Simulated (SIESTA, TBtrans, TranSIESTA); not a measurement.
# Nb chain with one bond drawn out by 0.3 Å: electron transport, first of a series, part 2 of 4

Aim: the trend of the conductance over a series that starts from Nb chain with one bond drawn out by 0.3 Å. The current runs along the third cell vector; the first and last atoms are layers of the leads.

SIESTA 5.4.2, TranSIESTA 5.4.2 and TBtrans 5.4.2; LDA, numerical atomic orbitals (SZP), PseudoDojo norm-conserving files converted to PSML; Green functions with half-infinite leads (the session's first sound run).

So far. Step 2 (One principal layer of the lead): SIESTA lists orbital radii in bohr. The longest on the lead's atoms, 7.87 bohr, is 4.17 Å, so two such orbitals overlap up to 8.33 Å; the nearest atoms of layers two apart are 11.75 Å apart. The projectors of the pseudopotentials let the Hamiltonian reach a little farther than the overlap. Step 3 (Self-consistent junction, 0 V, case stretch 0.3 Å): The open region is not held to a fixed charge; it ends 0.0037 electron over neutrality, which is small.

**4. T(E) at 0 V, case stretch 0.3 Å**

This step: LDA, numerical atomic orbitals (SZP), PseudoDojo norm-conserving files converted to PSML; open system by non-equilibrium Green functions (TBtrans 5.4.2).

T(E) comes from the Green function of the saved Hamiltonian with both leads attached, energy by energy.

The input, TBT.fdf:

```
TS.Voltage 0 eV
%block TBT.k
  1 0 0 0.0
  0 1 0 0.0
  0 0 1 0.0
%endblock TBT.k
%block TBT.Contour.line
  from -2.0125 eV to 2.0125 eV
  delta 0.025 eV
  method mid-rule
%endblock TBT.Contour.line
TBT.T.Bulk true
TBT.DOS.Gf true
TBT.T.Eig 3
TBT.Elecs.Eta 0.0001 eV
TBT.DOS.A true
TBT.Current.Orb true
%include DEV.fdf
```

Launch:

```sh
$ OMP_NUM_THREADS=1 mpirun -n 2 tbtrans TBT.fdf > s0.tbt0.out
```

What it wrote:

```text
[set-up: chosen lines alone; mixer, timer, moment and ruler lines and repeats of a warning are left out throughout]
                           *  WELCOME TO TBtrans  *
reinit: Reading from file TBT.fdf
reinit: System Label: DEV
tbt: Number of transport k-points = 1
tbt: Electronic temperature (reference)             =  300.0000 K
tbt: No applied bias
tbt:           >> Electrodes <<
tbt: >> Left
tbt:   Chemical shift                               =    0.000000 eV
tbt:   Electronic temperature                       =  300.000000 K
tbt:   Electrode self-energy imaginary Eta          =  0.1000E-03 eV
tbt: >> Right
tbt:   Chemical shift                               =    0.000000 eV
tbt:   Electronic temperature                       =  300.000000 K
tbt:   Electrode self-energy imaginary Eta          =  0.1000E-03 eV
ts:              >> TBtrans contour <<
 Left principal cell is perfect!
 Right principal cell is perfect!
Region (4): [A]-device
  [ 5 -- 8 ]
  [ 1 -- 4 ]
  [ 5 -- 7 ]
  [ 9 -- 12 ]
  [ 6 -- 8 ]
Region (2): [TRI] device region
tbt: [memory] sum of electrode and sparse: 562.062 kB
tbt: Estimated file size of DEV.TBT.nc: 1.645 MB
[...]
Currents (ensure entire Fermi function window):
Left -> Right, V [V] / I [A]:  0.00000     V /  0.00000     A
Left -> Right, V [V] / P [W]:  0.00000     V /  0.00000     W
```

Wall time 2.2 s (2 MPI ranks of Arm Neoverse V2, shared host); peak memory 0.18 GiB.

This step gave:

```yaml
transmission_at_the_fermi_level: 5.319
open_channels_of_the_lead: 5.997
conductance: 5.312 G₀
thermopower: -0.2608 μV/K
```

One spin. Transmission against energy, zero at the Fermi level:

```
energy (eV)  transmission
     -2.000          2.12
     -1.900          2.22
     -1.800          2.30
     -1.700          2.37
     -1.600          2.43
     -1.500          2.47
     -1.400          2.80
     -1.300          3.01
     -1.200          3.15
     -1.100          3.24
     -1.000          3.30
     -0.900          3.35
     -0.800          3.39
     -0.700          3.42
     -0.600          3.44
     -0.500          3.46
     -0.400          3.47
     -0.300          4.24
     -0.200          5.07
     -0.100          5.27
      0.000          5.32
      0.025          5.32
      0.100          5.31
      0.200          5.26
      0.300          5.20
      0.400          5.11
      0.500          5.02
      0.600          4.91
      0.700          4.82
      0.800          4.72
      0.900          4.64
      1.000          4.56
      1.100          4.49
      1.200          4.43
      1.300          4.38
      1.400          4.33
      1.500          4.27
      1.600          4.21
      1.700          4.11
      1.800          3.89
      1.900          3.66
      2.000          1.69
```

Mulliken DOS an atom, one spin over height of the atomic layer and energy from the Fermi level.

Values in states/eV, 22 rows by 4 columns, each cell a mean:
```
1.39 1.83 1.83 1.39
2.38 1.58 1.58 2.38
2.14 1.37 1.37 2.14
1.70 1.30 1.30 1.70
1.30 1.30 1.30 1.30
0.99 1.33 1.33 0.99
0.77 1.38 1.38 0.77
0.68 1.45 1.45 0.68
0.73 1.53 1.53 0.73
0.90 1.62 1.62 0.90
1.18 1.76 1.76 1.18
1.67 2.09 2.09 1.67
2.01 2.08 2.08 2.01
0.44 0.70 0.70 0.44
0.49 0.73 0.73 0.49
0.56 0.78 0.78 0.56
0.67 0.84 0.84 0.67
0.81 0.91 0.91 0.81
0.94 0.97 0.97 0.94
0.54 0.63 0.63 0.54
0.57 0.61 0.61 0.57
0.67 0.63 0.63 0.67
```
Columns: height of the atomic layer (Å) from 10.6 to 17.9 (not evenly spaced); rows upwards: energy from the Fermi level (eV) from -2 to 2.

One spin. Open channels of the lead against energy, zero at the Fermi level:

```
energy (eV)  open channels of the lead
     -2.000                       3.00
     -1.800                       3.00
     -1.600                       3.00
     -1.400                       4.00
     -1.200                       4.00
     -1.000                       4.00
     -0.800                       4.00
     -0.600                       4.00
     -0.400                       4.00
     -0.200                       6.00
      0.000                       6.00
      0.200                       6.00
      0.400                       6.00
      0.600                       6.00
      0.800                       6.00
      1.000                       6.00
      1.200                       6.00
      1.400                       6.00
      1.600                       6.00
      1.800                       5.99
      2.000                       2.00
```

The density of states, device has structure finer than the step of the table below, so its rows give means over 0.1 eV, whole bins alone (the curve runs from -2 to 2 eV). Peaks (eV: height): -0.28: 10.7, 1.80: 8.46, 1.93: 17.2.

One spin; device region. Table of density of states, device by energy, zero at the Fermi level; means over each step:

energy (eV), density of states, device (states/eV) and a bar from the least value:
```
     -1.9        2.6 #
     -1.8        2.4 #
     -1.7        2.3 
     -1.6        2.2 
     -1.5        2.6 ##
     -1.4        3.9 #######
     -1.3        3.7 #######
     -1.2        3.5 #####
     -1.1        3.2 ####
     -1.0        3.0 ###
     -0.9        2.8 ##
     -0.8        2.6 ##
     -0.7        2.5 #
     -0.6        2.4 #
     -0.5        2.3 
     -0.4        2.2 
     -0.3        8.8 ############################
     -0.2        9.3 ##############################
     -0.1        7.5 #######################
      0.0        6.5 ##################
      0.1        5.8 ###############
      0.2        5.3 #############
      0.3        4.9 ############
      0.4        4.6 ##########
      0.5        4.4 #########
      0.6        4.3 #########
      0.7        4.2 #########
      0.8        4.3 #########
      0.9        4.4 #########
      1.0        4.6 ##########
      1.1        4.9 ###########
      1.2        5.2 #############
      1.3        5.6 ##############
      1.4        6.1 #################
      1.5        6.6 ###################
      1.6        7.3 ######################
      1.7        8.0 #########################
      1.8        8.0 #########################
      1.9        9.1 #############################
```

Eigenchannel transmission against energy, zero at the Fermi level:

```
energy (eV)  channel 1  channel 2  channel 3
     -2.000      0.995      0.563      0.563
     -1.900      0.997      0.611      0.611
     -1.800      0.998      0.651      0.651
     -1.700      0.999      0.685      0.685
     -1.600      1.000      0.713      0.713
     -1.500      0.997      0.737      0.737
     -1.400      0.988      0.757      0.757
     -1.300      0.988      0.775      0.775
     -1.200      0.988      0.789      0.789
     -1.100      0.988      0.801      0.801
     -1.000      0.988      0.812      0.812
     -0.900      0.988      0.821      0.821
     -0.800      0.989      0.829      0.829
     -0.700      0.989      0.835      0.835
     -0.600      0.989      0.841      0.841
     -0.500      0.990      0.846      0.846
     -0.400      0.990      0.850      0.850
     -0.300      0.990      0.854      0.854
     -0.200      0.991      0.857      0.857
     -0.100      0.991      0.890      0.890
      0.000      0.991      0.912      0.912
      0.100      0.992      0.906      0.906
      0.200      0.992      0.884      0.884
      0.300      0.992      0.869      0.869
      0.400      0.992      0.872      0.872
      0.500      0.992      0.874      0.874
      0.600      0.992      0.876      0.876
      0.700      0.992      0.878      0.878
      0.800      0.992      0.881      0.881
      0.900      0.991      0.884      0.884
      1.000      0.991      0.887      0.887
      1.100      0.991      0.891      0.891
      1.200      0.991      0.896      0.896
      1.300      0.990      0.901      0.901
      1.400      0.990      0.908      0.908
      1.500      0.989      0.915      0.915
      1.600      0.989      0.925      0.925
      1.700      0.989      0.938      0.938
      1.800      0.988      0.956      0.956
      1.900      0.988      0.985      0.985
      2.000      0.987      0.701     4.1e-8
```

The conductance is 5.31 G0. The largest eigenchannels at the Fermi level pass 0.99, 0.91 and 0.91; of T(E_F) = 5.32, 2.5 runs in channels that were not listed. By hand: With G0 = 2e²/h = 77.48 µS, G = 5.31 × 77.48 µS = 412 µS, a resistance of 2.43 kΩ.

**5. The junction at zero bias, case stretch 0.7 Å**

This step: LDA, numerical atomic orbitals (SZP), PseudoDojo norm-conserving files converted to PSML; open system by non-equilibrium Green functions (TranSIESTA 5.4.2).

Changed here: stretch 0.7 Å.

The input, DEV.fdf:

```
SystemLabel DEV
NumberOfAtoms 12
NumberOfSpecies 1
%block ChemicalSpeciesLabel
  1 41 Nb
%endblock ChemicalSpeciesLabel
LatticeConstant 1.0 Ang
%block LatticeVectors
  9.000000 0.000000 0.000000
  0.000000 9.000000 0.000000
  0.000000 0.000000 28.900000
%endblock LatticeVectors
AtomicCoordinatesFormat Ang
%block AtomicCoordinatesAndAtomicSpecies
  4.500000 4.500000 1.175000 1
  4.500000 4.500000 3.525000 1
  4.500000 4.500000 5.875000 1
  4.500000 4.500000 8.225000 1
  4.500000 4.500000 10.575000 1
  4.500000 4.500000 12.925000 1
  4.500000 4.500000 15.975000 1
  4.500000 4.500000 18.325000 1
  4.500000 4.500000 20.675000 1
  4.500000 4.500000 23.025000 1
  4.500000 4.500000 25.375000 1
  4.500000 4.500000 27.725000 1
%endblock AtomicCoordinatesAndAtomicSpecies
XC.Functional LDA
XC.Authors PW92
PAO.BasisSize SZP
PAO.EnergyShift 0.01 Ry
PAO.SplitNorm 0.15
Mesh.Cutoff 300 Ry
ElectronicTemperature 300 K
Spin non-polarized
MaxSCFIterations 200
SCF.MustConverge true
SCF.DM.Tolerance 0.002
SCF.H.Tolerance 0.03 eV
TS.SCF.DM.Tolerance 0.0001
TS.SCF.H.Tolerance 2.205e-04 Ry
SCF.Mixer.Method Pulay
SCF.Mixer.Weight 0.1
SCF.Mixer.History 10
WriteMullikenPop 1
%block kgrid.MonkhorstPack
  1 0 0 0.0
  0 1 0 0.0
  0 0 6 0.0
%endblock kgrid.MonkhorstPack
%block TS.Elecs
  Left
  Right
%endblock TS.Elecs
%block TS.Elec.Left
  HS ELEC.TSHS
  DM-init bulk
  chemical-potential Left
  semi-inf-direction -A3
  electrode-position 1
  bulk true
  Eta 0.0001 eV
  Out-of-core true
  tbt.Out-of-core false
%endblock TS.Elec.Left
%block TS.Elec.Right
  HS ELEC.TSHS
  DM-init bulk
  chemical-potential Right
  semi-inf-direction +A3
  electrode-position end -1
  bulk true
  Eta 0.0001 eV
  Out-of-core true
  tbt.Out-of-core false
%endblock TS.Elec.Right
%block TS.ChemPots
  Left
  Right
%endblock TS.ChemPots
%block TS.ChemPot.Left
  mu V/2
  contour.eq
    begin
      C-Left
      T-Left
    end
%endblock TS.ChemPot.Left
%block TS.Contour.C-Left
  part circle
  from -80.0 eV + V/2 to -10 kT + V/2
  points 40
  method g-legendre
%endblock TS.Contour.C-Left
%block TS.Contour.T-Left
  part tail
  from prev to inf
  points 10
  method g-fermi
%endblock TS.Contour.T-Left
%block TS.ChemPot.Right
  mu -V/2
  contour.eq
    begin
      C-Right
      T-Right
    end
%endblock TS.ChemPot.Right
%block TS.Contour.C-Right
  part circle
  from -80.0 eV - V/2 to -10 kT - V/2
  points 40
  method g-legendre
%endblock TS.Contour.C-Right
%block TS.Contour.T-Right
  part tail
  from prev to inf
  points 10
  method g-fermi
%endblock TS.Contour.T-Right
TS.Elecs.Neglect.Principal true
TS.Contours.Eq.Pole 2.5 eV
%block TS.Contours.nEq
  neq
%endblock TS.Contours.nEq
%block TS.Contour.nEq.neq
  part line
  from -|V|/2 - 5 kT to |V|/2 + 5 kT
  delta 0.02 eV
  method mid-rule
%endblock TS.Contour.nEq.neq
SaveElectrostaticPotential true
DM.UseSaveDM true
SolutionMethod transiesta
TS.Voltage 0 eV
TS.SCF.dQ.Converge false
TS.Contours.nEq.Eta 0.005 eV
```

Launch:

```sh
$ OMP_NUM_THREADS=1 mpirun -n 2 siesta DEV.fdf > s1.scf0.out
```

What it wrote:

```text
[...]
initatomlists: Number of atoms, orbitals, and projectors:     12   156   216
siesta: k-grid: Number of k-points = 4
ts: Voltage                                         =    0.0000 Volts
Attempting to read DM, EDM from TSDE file... Failed...
Attempting to read DM from file... Failed...
InitMesh: MESH = 96 x 96 x 320 = 2949120
[...]
iscf     Eharris(eV)        E_KS(eV)     FreeEng(eV)     dDmax    Ef(eV) dHmax(eV)
[...]
ts-scf:   11   -25950.295261   -25950.376813   -25950.376813  0.006136 -3.890633  0.306435
[...]
ts-q:    51.068    51.105     0.917    51.105     0.917  0.650E-02
ts-scf:   14   -25950.429615   -25950.428304   -25950.428304  0.000054 -3.890633  0.000729
[...]
SCF Convergence by DM+H criterion
max |DM_out - DM_in|         :     0.0000537613
max |H_out - H_in|      (eV) :     0.0007287499
     Q(TS) - Q(dev)          :     0.0065022019
SCF cycle converged after 14 iterations
Total charge                  [Q]  :    156.00650
Excess charge                [dQ]  :  6.50220E-03
siesta:         Total =  -20282.989360
siesta:         Fermi =      -3.890633
dhscf: Vacuum level (max, mean) =   -0.053956   -0.077668 eV
Job completed
```

It took 27 s on 2 MPI ranks; peak memory 0.79 GiB.

The open region is not held to a fixed charge; it ends 0.0065 electron over neutrality, which is small. The largest force on an atom between the electrode layers and over 3 Å from them is 1.0 eV/Å, so this geometry lies well off its minimum at this level.

**6. T(E) at 0 V, case stretch 0.7 Å**

This step: LDA, numerical atomic orbitals (SZP), PseudoDojo norm-conserving files converted to PSML; open system by non-equilibrium Green functions (TBtrans 5.4.2).

TBT.fdf is that of step 4.

Launch:

```sh
$ OMP_NUM_THREADS=1 mpirun -n 2 tbtrans TBT.fdf > s1.tbt0.out
```

What it wrote:

```text
[set-up: chosen lines alone; mixer, timer, moment and ruler lines and repeats of a warning are left out throughout]
                           *  WELCOME TO TBtrans  *
reinit: Reading from file TBT.fdf
reinit: System Label: DEV
tbt: Number of transport k-points = 1
tbt: Electronic temperature (reference)             =  300.0000 K
tbt: No applied bias
tbt:           >> Electrodes <<
tbt: >> Left
tbt:   Chemical shift                               =    0.000000 eV
tbt:   Electronic temperature                       =  300.000000 K
[...]
tbt:   Chemical shift                               =    0.000000 eV
tbt:   Electronic temperature                       =  300.000000 K
tbt:   Electrode self-energy imaginary Eta          =  0.1000E-03 eV
ts:              >> TBtrans contour <<
 Left principal cell is perfect!
 Right principal cell is perfect!
Region (4): [A]-device
  [ 5 -- 8 ]
  [ 1 -- 4 ]
  [ 5 -- 7 ]
  [ 9 -- 12 ]
  [ 6 -- 8 ]
Region (3): [TRI] device region
tbt: [memory] sum of electrode and sparse: 547.516 kB
tbt: Estimated file size of DEV.TBT.nc: 1.528 MB
[...]
Currents (ensure entire Fermi function window):
Left -> Right, V [V] / I [A]:  0.00000     V /  0.00000     A
Left -> Right, V [V] / P [W]:  0.00000     V /  0.00000     W
```

Run time: 2 s. Hardware: 2 MPI ranks; peak memory 0.19 GiB.

One spin. Table of transmission by energy, zero at the Fermi level:

energy (eV), transmission and a bar from the least value:
```
   -2.000       1.14 
   -1.900       1.21 #
   -1.800       1.29 ##
   -1.700       1.36 ###
   -1.600       1.43 ####
   -1.500       1.50 #####
   -1.400       1.58 ######
   -1.300       1.67 #######
   -1.200       1.76 ########
   -1.100       1.84 ##########
   -1.000       1.91 ##########
   -0.900       1.97 ###########
   -0.800       2.03 ############
   -0.700       2.08 #############
   -0.600       2.12 #############
   -0.500       2.15 ##############
   -0.400       2.18 ##############
   -0.300       2.31 ################
   -0.200       2.81 #######################
   -0.100       3.22 ############################
    0.000       3.35 ##############################
    0.100       3.28 #############################
    0.200       3.13 ###########################
    0.300       2.97 #########################
    0.400       2.82 #######################
    0.500       2.71 #####################
    0.600       2.63 ####################
    0.700       2.58 ####################
    0.800       2.54 ###################
    0.900       2.52 ###################
    1.000       2.50 ###################
    1.100       2.50 ##################
    1.200       2.50 ###################
    1.300       2.51 ###################
    1.400       2.52 ###################
    1.500       2.54 ###################
    1.600       2.56 ###################
    1.700       2.57 ###################
    1.800       2.53 ###################
    1.900       2.26 ###############
    2.000       1.22 #
```

The conductance is 3.32 G0, 0.63 times that of the case stretch 0.3 Å. The largest eigenchannels at the Fermi level pass 0.99, 0.55 and 0.55; of T(E_F) = 3.35, 1.2 runs in channels that were not listed.

**7. The junction at zero bias, case stretch 1.2 Å**

This step: LDA, numerical atomic orbitals (SZP), PseudoDojo norm-conserving files converted to PSML; open system by non-equilibrium Green functions (TranSIESTA 5.4.2).

Changed here: stretch 1.2 Å.

Changes to DEV.fdf since step 5:

```diff
@@ -10,3 +10,3 @@
   0.000000 9.000000 0.000000
-  0.000000 0.000000 28.900000
+  0.000000 0.000000 29.400000
 %endblock LatticeVectors
@@ -20,8 +20,8 @@
   4.500000 4.500000 12.925000 1
-  4.500000 4.500000 15.975000 1
-  4.500000 4.500000 18.325000 1
-  4.500000 4.500000 20.675000 1
-  4.500000 4.500000 23.025000 1
-  4.500000 4.500000 25.375000 1
-  4.500000 4.500000 27.725000 1
+  4.500000 4.500000 16.475000 1
+  4.500000 4.500000 18.825000 1
+  4.500000 4.500000 21.175000 1
+  4.500000 4.500000 23.525000 1
+  4.500000 4.500000 25.875000 1
+  4.500000 4.500000 28.225000 1
 %endblock AtomicCoordinatesAndAtomicSpecies
```

Launch:

```sh
$ OMP_NUM_THREADS=1 mpirun -n 2 siesta DEV.fdf > s2.scf0.out
```

What it wrote:

```text
[...]
initatomlists: Number of atoms, orbitals, and projectors:     12   156   216
siesta: k-grid: Number of k-points = 4
ts: Voltage                                         =    0.0000 Volts
Attempting to read DM, EDM from TSDE file... Failed...
Attempting to read DM from file... Failed...
InitMesh: MESH = 96 x 96 x 320 = 2949120
[...]
iscf     Eharris(eV)        E_KS(eV)     FreeEng(eV)     dDmax    Ef(eV) dHmax(eV)
[...]
ts-scf:   13   -25950.459135   -25950.471892   -25950.471892  0.002205 -3.844739  0.013934
[...]
ts-q:    51.081    51.105     0.916    51.105     0.916  0.169E-01
ts-scf:   16   -25950.477978   -25950.477896   -25950.477896  0.000087 -3.844739  0.000680
[...]
SCF Convergence by DM+H criterion
max |DM_out - DM_in|         :     0.0000868255
max |H_out - H_in|      (eV) :     0.0006802376
     Q(TS) - Q(dev)          :     0.0168833521
SCF cycle converged after 16 iterations
Total charge                  [Q]  :    156.01688
Excess charge                [dQ]  :  1.68834E-02
siesta:         Total =  -20283.038952
siesta:         Fermi =      -3.844739
dhscf: Vacuum level (max, mean) =   -0.031779   -0.072414 eV
Job completed
```

Run time: 31 s. Hardware: 2 MPI ranks; peak memory 0.79 GiB.

The open region is not held to a fixed charge; it ends 0.017 electron over neutrality, which is small. The largest force on an atom between the electrode layers and over 3 Å from them is 1.8 eV/Å, so this geometry lies well off its minimum at this level.

(Part 2 of 4 ends here.)

[Logs are printed without paths, hosts, clocks, repeated set-up lines and the standing remarks that a program may print on its own settings, such as how far it seeks lower states.]

[Hosts, paths, dates, database ids (printed as entryN), source tags and the programs' standing remarks are cut or masked in the printed files.]

[The hand estimate by Mott's formula is printed only where it lies within 25 % of the full integral.]
